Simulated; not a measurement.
**SnH2C (chair-type functionalised monolayer): band gap by G0W0 on HSE06**

How far does one-shot GW move the HSE06 gap of SnH2C (chair-type functionalised monolayer)?

Main program and level: unnamed code; HSE06, then G0W0 on it, plane waves, PAW.

## 1. The structure

The cell holds 4 atoms: 1 C, 1 Sn and 2 H. Its edges and angles: a = 3.605 Å, b = 3.605 Å, c = 30.200 Å, α = 90.0°, β = 90.0°, γ = 120.0°. Vacuum lies along c.

The structure was relaxed with PBE. The runs that relaxed it are not among those shown. The Coulomb interaction is cut off across the vacuum.

## 2. HSE06 levels on the mesh and at the corners of the zone

The screened hybrid is the usual rung above semilocal functionals: a quarter of exact exchange, cut off beyond a few ångström.

This step: DFT, HSE06, plane waves, PAW; PAW set soft_1.

input.yaml reads:

```yaml
crystal:
  lattice:
    - [3.6052135561, 0.0, 0.0]
    - [-1.8026067781, 3.1222065257, 0.0]
    - [0.0, 0.0, 30.2]
  atoms:
    - { symbol: C, position: [0.3333333333, 0.6666666667, 0.5214790811] }
    - { symbol: Sn, position: [0.6666666667, 0.3333333333, 0.4994250545] }
    - { symbol: H, position: [0.3333333333, 0.6666666667, 0.5579564169] }
    - { symbol: H, position: [0.6666666667, 0.3333333333, 0.4420435831] }
  periodic: [true, true, false]
kpoints:
  mp_grid: { grid: [6, 6, 1] }
  band_path:
    path: [[0.0, 0.0, 0.0], [0.5, 0.0, 0.0], [0.3333333333, 0.3333333333, 0.0]]
    npoints: 1
hamiltonian:
  xc: hse06
  pseudopotentials: { kind: paw, paw: { folder: soft_1 } }
scf:
  occupations: { method: fixed }
  n_extra_bands: 5
  convergence: { dr2_threshold: 1.0e-10 }
output:
  eigenvalues: true
  write_density: true
  write_potential: true
  elf: true
  volumetric_format: npy
```

Started as:

```
> dft run input.yaml --threads 4 --pin off --max-ram 17510MiB --backend cpu --events-out ev --progress --plain --runs-dir out
```

Numbers of over 12 decimals in the logs are rounded to 6 here.

Log:

```text
scf.n_extra_bands = 5 over 10 filled bands (N_el = 20.0): the run solves 15 bands
Engine: dft, aarch64-unknown-linux-gnu
Pseudopotentials: kind: paw
Pseudopotential: C, paw, valence charge 4, recommended cutoff 420 eV (normal), soft_1/C.paw
Pseudopotential: Sn, paw, valence charge 14, recommended cutoff 420 eV (normal), soft_1/Sn.paw
Pseudopotential: H, paw, valence charge 1, recommended cutoff 420 eV (normal), soft_1/H.paw
Functional definition: HSE06
  parameter a = 0.25
  parameter omega = 0.11/bohr
  exchange = pbe_x - a*pbe_x_sr(omega) + a*exact_x_sr(omega)
  correlation = pbe_c
davidson cushion auto → on  (no smearing: the cushion is to keep the highest requested band from converging to the state above it; pin scf.eigensolver.cushion to override)
Crystal: 4 atoms, lattice volume = 339.938 Å³
Basis set: ecut = 420 eV, 6557 PW (Γ)
Bands: 15, of which v1, the nominal top of the filled ones, is band 10 counted from 1 (9 counted from 0)
Symmetry: 6 space group operations
Space group: P3m1 (ITA 156), of the structure as read, at distance tolerance 7.0e-5 Å
k-points: 7 of 36 (time reversal used)
Non-local potential: C, projectors of the file, l = 0: 2, l = 1: 2, l = 2: 1
Non-local potential: Sn, projectors of the file, l = 0: 2, l = 1: 2, l = 2: 2, l = 3: 1
Non-local potential: H, projectors of the file, l = 0: 2, l = 1: 1
PAW form: soft (Blöchl's): semilocal exchange-correlation on the pseudo side does not see the compensation charge
PAW frozen core: C, regenerated for the run's functional, and the local potential with it (the file was generated under x = pbe(κ = 0.804, μ = 0.219515), c = pbe(β = 0.066725))
PAW frozen core: Sn, regenerated for the run's functional, and the local potential with it (the file was generated under x = pbe(κ = 0.804, μ = 0.219515), c = pbe(β = 0.066725))
PAW one-centre angular grid: C, 110 points (default); XC on 64 Gauss nodes
PAW one-centre angular grid: Sn, 590 points (default); XC on 64 Gauss nodes
PAW one-centre angular grid: H, 110 points (default); XC on 64 Gauss nodes
Initial density: superposition of atomic densities (neutral atoms: chi_scale 0, normalization atom)
Initial wavefunctions: pseudopotential atomic-orbital guess
Functional: x = pbe(κ = 0.804, μ = 0.219515), c = pbe(β = 0.066725), warm-up for x = pbe(κ = 0.804, μ = 0.219515) + 0.25 (exact − pbe) at short range (hse, ω = 0.207870 Å⁻¹), c = pbe(β = 0.066725); HSE06 as pw.x's `hse` composes it (authors' and Libxc's form: `xc: wpbeh`)
iter 1 solved again at ethr=4.56e-2 eV; its pass at ethr=1.00e-1 eV (dr2=9.12e0 eV) is discarded
SCF iter   1: F=—  HF=-6308.267523 eV  |F-HF|=—  |Δ(HF+E_count)|=         —  Δρ=4.23e-2  dr2=9.15e0  ethr=4.56e-2  ⟨swp⟩=2.3  Hψ=601  notcnv=0
preconditioner: auto → none  [insulator: Δε(μ)=3.743 eV  Ē_g=18.707 eV  n_scr=16 (ndim 8)  ℏωp=9.0 eV  f_vac=0.783]
SCF iter   2: F=—  HF=-6306.404579 eV  |F-HF|=—  |Δ(HF+E_count)|=    1.86e0  Δρ=2.60e-2  dr2=3.32e0  ethr=4.56e-2  ⟨swp⟩=5.6  Hψ=319  notcnv=0  defer=4
SCF iter   3: F=—  HF=-6305.726355 eV  |F-HF|=—  |Δ(HF+E_count)|=   6.78e-1  Δρ=8.27e-3  dr2=4.53e-1  ethr=1.66e-2  ⟨swp⟩=4.7  Hψ=308  notcnv=0  defer=12
SCF iter   4: F=—  HF=-6305.641412 eV  |F-HF|=—  |Δ(HF+E_count)|=   8.49e-2  Δρ=4.34e-3  dr2=6.38e-2  ethr=2.26e-3  ⟨swp⟩=4.6  Hψ=302  notcnv=0  defer=6
iter 5 solved again at ethr=2.14e-5 eV; its pass at ethr=3.19e-4 eV (dr2=4.29e-3 eV) is discarded
SCF iter   5: F=—  HF=-6305.630550 eV  |F-HF|=—  |Δ(HF+E_count)|=   1.09e-2  Δρ=1.06e-3  dr2=4.25e-3  ethr=2.14e-5  ⟨swp⟩=4.7  Hψ=592  notcnv=0  defer=11
SCF iter   6: F=-6305.630355 eV  HF=-6305.630276 eV  |F-HF|=7.86e-5  |Δ(HF+E_count)|=   2.74e-4  Δρ=2.77e-4  dr2=1.07e-4  ethr=2.13e-5  ⟨swp⟩=4.7  Hψ=306  notcnv=0  defer=5
SCF 1 stopped early in 6 iterations: F = -6305.630355 eV  dr2 = 1.07e-4
  greatest PAW one-centre occupation: 0.991 electrons in one spin orbital (limit 2), on the Sn atom at site 1 (counted from 0), in its partial waves of l = 2
Initial density: handed on by an earlier stage of this run
Initial wavefunctions: those handed on with the density
Functional: x = pbe(κ = 0.804, μ = 0.219515) + 0.25 (exact − pbe) at short range (hse, ω = 0.207870 Å⁻¹), c = pbe(β = 0.066725); HSE06 as pw.x's `hse` composes it (authors' and Libxc's form: `xc: wpbeh`)
Exchange kernel: α = 0.2500, screened, ω = 0.2079 Å⁻¹, Wigner–Seitz truncation, v(0) = 1046.3135 eV·Å³, q-mesh 6×6×1, nearest image of the exchange supercell L = 21.63 Å, pair-density grid 20×20×144, without the augmentation charges, whose exchange is taken in its separable form by FFT convolution over the k-point mesh (sized by the pseudopotential files, 24×24×216 at the most), smooth part of the exact exchange by density-matrix convolution
Frozen-core exchange: fock
SCF iter   1: F=—  HF=-6309.869846 eV  |F-HF|=—  |Δ(HF+E_count)|=         —  Δρ=2.22e-3  dr2=8.54e-3  ethr=5.36e-6  ⟨swp⟩=14.9  Hψ=700  notcnv=0
preconditioner: auto → none  [insulator: Δε(μ)=3.000 eV  Ē_g=11.825 eV  n_scr=16 (ndim 8)  ℏωp=6.4 eV  f_vac=0.807]
SCF iter   2: F=—  HF=-6309.867238 eV  |F-HF|=—  |Δ(HF+E_count)|=   2.61e-3  Δρ=6.98e-4  dr2=1.30e-3  ethr=5.36e-6  ⟨swp⟩=3.7  Hψ=352  notcnv=0
[...]
SCF iter   4: F=—  HF=-6309.872065 eV  |F-HF|=—  |Δ(HF+E_count)|=   5.81e-5  Δρ=4.01e-5  dr2=1.32e-5  ethr=8.55e-7  ⟨swp⟩=3.1  Hψ=254  notcnv=0
SCF iter   5: F=-6309.872118 eV  HF=-6309.872120 eV  |F-HF|=1.26e-6  |Δ(HF+E_count)|=   5.42e-5  Δρ=2.43e-5  dr2=2.28e-6  ethr=2.62e-8  ⟨swp⟩=6.0  Hψ=453  notcnv=0  defer=8
SCF 2 stopped early in 5 iterations: F = -6309.872118 eV  dr2 = 2.28e-6
  greatest PAW one-centre occupation: 0.992 electrons in one spin orbital (limit 2), on the Sn atom at site 1 (counted from 0), in its partial waves of l = 2
hybrid outer 1: dexx = +5.580e-3 eV, tail = 2.06e-5 eV
Exchange kernel: α = 0.2500, screened, ω = 0.2079 Å⁻¹, Wigner–Seitz truncation, v(0) = 1046.3135 eV·Å³, q-mesh 6×6×1, nearest image of the exchange supercell L = 21.63 Å, pair-density grid 20×20×144, without the augmentation charges, whose exchange is taken in its separable form by FFT convolution over the k-point mesh (sized by the pseudopotential files, 24×24×216 at the most), smooth part of the exact exchange by density-matrix convolution
Frozen-core exchange: fock
SCF iter   1: F=—  HF=-6309.872046 eV  |F-HF|=—  |Δ(HF+E_count)|=         —  Δρ=1.55e-5  dr2=7.97e-7  ethr=5.15e-7  ⟨swp⟩=3.7  Hψ=275  notcnv=0
preconditioner: auto → none  [insulator: Δε(μ)=3.044 eV  Ē_g=11.819 eV  n_scr=16 (ndim 8)  ℏωp=6.4 eV  f_vac=0.808]
SCF iter   2: F=—  HF=-6309.872046 eV  |F-HF|=—  |Δ(HF+E_count)|=   1.80e-7  Δρ=8.49e-6  dr2=3.13e-7  ethr=3.21e-9  ⟨swp⟩=5.6  Hψ=414  notcnv=0
SCF iter   3: F=—  HF=-6309.872047 eV  |F-HF|=—  |Δ(HF+E_count)|=   3.93e-7  Δρ=3.95e-6  dr2=6.92e-8  ethr=1.20e-9  ⟨swp⟩=5.4  Hψ=357  notcnv=0  defer=1
SCF iter   4: F=—  HF=-6309.872047 eV  |F-HF|=—  |Δ(HF+E_count)|=   1.42e-8  Δρ=1.64e-6  dr2=1.18e-8  ethr=3.08e-10  ⟨swp⟩=4.0  Hψ=318  notcnv=0
SCF iter   5: F=—  HF=-6309.872047 eV  |F-HF|=—  |Δ(HF+E_count)|=   5.46e-9  Δρ=1.13e-6  dr2=6.31e-9  ethr=5.29e-11  ⟨swp⟩=5.0  Hψ=311  notcnv=0  defer=6
SCF iter   6: F=—  HF=-6309.872047 eV  |F-HF|=—  |Δ(HF+E_count)|=   1.66e-9  Δρ=3.41e-7  dr2=9.18e-10  ethr=3.05e-11  ⟨swp⟩=3.6  Hψ=269  notcnv=0
SCF iter   7: F=—  HF=-6309.872047 eV  |F-HF|=—  |Δ(HF+E_count)|=  1.27e-10  Δρ=1.45e-7  dr2=1.44e-10  ethr=3.51e-12  ⟨swp⟩=4.4  Hψ=314  notcnv=0
SCF iter   8: F=-6309.872047 eV  HF=-6309.872047 eV  |F-HF|=5.73e-11  |Δ(HF+E_count)|=  4.43e-10  Δρ=1.40e-7  dr2=9.38e-11  ethr=1.00e-12  ⟨swp⟩=6.3  Hψ=382  notcnv=0
SCF 3 converged in 8 iterations: F = -6309.872047 eV  dr2 = 9.38e-11
hybrid outer 2: dexx = +4.875e-7 eV, tail = 7.89e-9 eV, Δε = 1.66e-3 eV (about 4.25e-5 eV left of the loop's levels)
NSCF: frozen V_eff on 3 k-points
WARN: The output density's exchange-correlation potential varies sharply where the density is thin. Do not read a vacuum level from v_tot or v_xc, or from such a field of the output density. On a cell that repeats whose density bears no net charge and no dipole along the vacuum's axis use v_es (v_loc + v_h of the components); under efield.dipole_correction with no amplitude use v_es + v_field, which holds any externa [...]
hybrid SCF converged: 2 outer / 13 inner (+6 warm-up), last move |dexx| = 4.87e-7 eV, tail = 7.89e-9 eV
Stability not checked: this state was not tested for a lower state beside it, because the functional holds exact exchange (a hybrid, or Hartree-Fock), whose exchange loop this test does not read (fock_operator; see scf.lower_state_search)
Free energy (F): -6309.872047 eV
Frozen-core exchange: fock
Harris-Foulkes:  -6309.872047 eV  (|F-HF|=5.73e-11)
Internal energy: -6309.872047 eV  (E = F + TS)
E sigma→0 (E₀):  -6309.872047 eV
Fermi energy:    -5.403746 eV
--- Per-component energies (eV) ---
  E_band       = -386.259730
  E_kinetic    = 279.722024
  E_local      = -22661.077693  (includes V_loc(G=0)·N_el)
  E_nonlocal   = 166.369834
  E_hartree    = 11179.527597
  E_xc         = -152.341751
  E_vxc        = -128.175533  (∫ρ·V_xc dr)
  E_exx        = -48.914692  (= α·E_x^exact, valence–valence)
  E_paw        = -4464.939461  (= ΣΔE_a)
  E_vpaw       = -304.322295  (= ΣTr[D̂ρ^β])
  E_aug_tail   = -0.001691  (compensation charges beyond the density's cutoff)
  E_ewald      = 9391.542128
  E_core_change = 0.241658  (= ΣΔE_core)
  E_smearing   = -0.000000  (= −TS)
  E_closure    = 0.000000  (closes the sum)
  Σ components = -6309.872047   (vs F -6309.872047, Δ=0.00e0)
--- Band table (eV; the first three rows and the last of 7) ---
  k-point 0: bands = [... 6 lower, -12.8069, -8.0325, -5.4037, -5.4037, -2.3593, -0.9047, -0.2623, 0.1356, ... 1 higher]
  k-point 1: bands = [... 6 lower, -12.6502, -8.0566, -7.2118, -5.9152, -1.2818, -0.3579, 0.1471, 0.4346, ... 1 higher]
  k-point 2: bands = [... 6 lower, -12.5356, -9.5914, -7.9409, -6.7491, -1.0896, 0.4046, 0.7287, 1.3506, ... 1 higher]
  k-point 6: bands = [... 6 lower, -12.7117, -9.8023, -9.3429, -7.9351, 0.2883, 1.4298, 1.4902, 2.4648, ... 1 higher]
  the weakly bound empty levels are not read free of the cell's end (exact_exchange)
```

The job ended after 73 s (4 threads of Arm Neoverse V1, shared host; peak memory 4.2 GiB).

This step gave:

```yaml
gap: 3.044 eV
valence_top_at: Γ
conduction_bottom_at: Γ
least_direct_gap: 3.044 eV
cell_height: 30.20 Å
thickness_between_outer_atoms: 3.501 Å
ionisation_potential_top_face: 4.690 eV
electron_affinity_top_face: 1.645 eV
exact_exchange_fraction: 0.25
```

The gap is direct, at Γ.

ELF in the ca plane at fractional y = 0.333, with atoms of Sn and H within 0.2 Å of it. It is the smooth field of the valence electrons, not physical close to the nuclei.

Ten even steps from '0' (0.00 × 1e-1) to '9' (9.99 × 1e-1), each cell a mean:
```
00000000000147999842222331000000000000000000
00000000001699999952101221000000000000000000
00000000003899999951000222000000000000000000
00000000003799999951000221000000000000000000
00000000000479999952112221000000000000000000
00000000000024677532234432100000000000000000
00000000000000011001356543221000000000000000
00000000000000000001356543321000000000000000
00000000000001233211245542110000000000000000
```
Columns run along c (16.0 Å, from fractional 0.25 to 0.78 of the cell), rows up along a (3.6 Å). Atoms in or near the plane, at fractional coordinates: Sn at (0.50, 0.67), H at (0.44, 0.67).

Valence density in the ca plane at fractional y = 0.333, with atoms of Sn and H within 0.2 Å of it. It is the smooth field of the valence electrons, not physical close to the nuclei.

Values in units of 1e0 e/Å³, 5 rows by 16 columns, each cell a mean:
```
0.0 0.0 0.0 0.0 0.0 0.1 0.3 1.7 0.8 0.1 0.0 0.0 0.0 0.0 0.0 0.0
0.0 0.0 0.0 0.0 0.0 0.4 0.9 7.2 2.9 0.1 0.0 0.0 0.0 0.0 0.0 0.0
0.0 0.0 0.0 0.0 0.0 0.1 0.3 2.1 0.9 0.1 0.0 0.0 0.0 0.0 0.0 0.0
0.0 0.0 0.0 0.0 0.0 0.0 0.0 0.2 0.3 0.1 0.0 0.0 0.0 0.0 0.0 0.0
0.0 0.0 0.0 0.0 0.0 0.0 0.0 0.2 0.3 0.1 0.0 0.0 0.0 0.0 0.0 0.0
```
Columns run along c (16.0 Å, from fractional 0.25 to 0.78 of the cell), rows up along a (3.6 Å). Atoms in or near the plane, at fractional coordinates: Sn at (0.50, 0.67), H at (0.44, 0.67).

[end of part 1 of 2]

[Paths, hosts, dates, memory and timing lines, banners, echoed tables and standing remarks are left out of the program output.]

[Logs are printed without paths, hosts, clocks, repeated set-up lines and the standing remarks that a program may print on its own settings, such as how far it seeks lower states.]

[Runs of the session that timed out or met a known fault of the program may be left out.]

[Cells called generated may have been cut or substituted from an entry of the Crystallography Open Database or the Materials Project.]

[Hosts, paths, dates, database ids (printed as entryN), source tags and the programs' standing remarks are cut or masked in the printed files.]
